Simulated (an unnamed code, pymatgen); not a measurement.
# Powder pattern of ZnCu₂Se₄

Space group C2/m (no. 12), a = 12.0365 Å, b = 3.8815 Å, c = 6.5765 Å, β = 119.22°.

| site | atom | x | y | z |
| --- | --- | --- | --- | --- |
| 4i | Se | 0.6347 | 0 | 0.9731 |
| 4i | Se | 0.8832 | 0 | 0.5338 |
| 2a | Zn | 0 | 0 | 0 |
| 4i | Cu | 0.7340 | 0 | 0.7174 |

A made-up structure: cell and coordinates come from a PBE relaxation of a made-up starting structure.

Q: Which lines appear with Mo Kα (mean) X-rays, λ = 0.71073 Å between 1° and 20°, and how strong are they (all lines; isotropic B of 1.06 Å² (Se), 1.08 Å² (Zn) and 1.02 Å² (Cu))?

```
2θ (°)   d (Å)      I     hkl
 7.099  5.7397    5.2     001
 7.538  5.4060    4.3  2 0 -1
 7.759  5.2525    9.7     200
11.202  3.6410    8.8     110
12.212  3.3408    1.5  1 1 -1
12.436  3.2810    5.1  2 0 -2
12.839  3.1784    4.5     201
13.573  3.0073    6.9  4 0 -1
14.226  2.8698   27.5     002
14.259  2.8632  100.0     111
14.706  2.7766   34.0  3 1 -1
15.109  2.7030   51.8  4 0 -2
15.554  2.6262    4.6     400
15.711  2.6000   16.5     310
16.572  2.4658    0.7  1 1 -2
16.960  2.4099    6.1  3 1 -2
18.847  2.1704    0.0  2 0 -3
19.297  2.1203   18.1     202
19.360  2.1135    3.3  4 0 -3
19.490  2.0995   54.3     311
19.592  2.0886    8.9     112
```

The strongest lines are 111 at 14.26°, 311 at 19.49° and 4 0 -2 at 15.11°. Calculated with pymatgen: kinematic powder X-ray diffraction, neutral independent atoms without anomalous dispersion, Lorentz-polarisation factor of an unpolarised beam without monochromator.

Intensity goes as |F|² × multiplicity × Lorentz-polarisation factor, with F = Σ f exp(−B s²) × Σ exp 2πi(hx + ky + lz) over the elements, s = sin θ/λ (f in electrons):

| hkl | s (Å⁻¹) | Se: f·T × phase sum | Zn: f·T × phase sum | Cu: f·T × phase sum | abs F | m | LP | I |
| --- | --- | --- | --- | --- | --- | --- | --- | --- |
| 111 | 0.175 | 27.17 × (-6.58) | 24.41 × (2.00) | 23.74 × (-3.82) | 220.7 | 4 | 126.9 | 100.0 |
| 201 | 0.157 | 28.09 × (-1.05) | 25.18 × (2.00) | 24.49 × (1.58) | 59.4 | 2 | 157.0 | 4.5 |
| 200 | 0.095 | 31.35 × (-0.08) | 27.81 × (2.00) | 26.98 × (-3.92) | 52.6 | 2 | 433.9 | 9.7 |

For 111, |F| is 61 % of what all atoms in phase would give; for 200 it is 13 %.

Run times and hardware (ZnCu2Se4), all on 4 threads of Intel Xeon Platinum 8488C (Sapphire Rapids), shared host:

| program | run | level | atoms | k-mesh | cutoff | wall time |
| --- | --- | --- | --- | --- | --- | --- |
| pymatgen | X-ray powder pattern | – | – | – | – | 1.4 s |
| unnamed code | cell relaxation | PBE, spin-polarised | 7 | 8×8×5 | 420 eV | 2.4 min |

[Logs are printed without paths, hosts, clocks, repeated set-up lines and the standing remarks that a program may print on its own settings, such as how far it seeks lower states.]

[A formula made up here can match a known compound.]
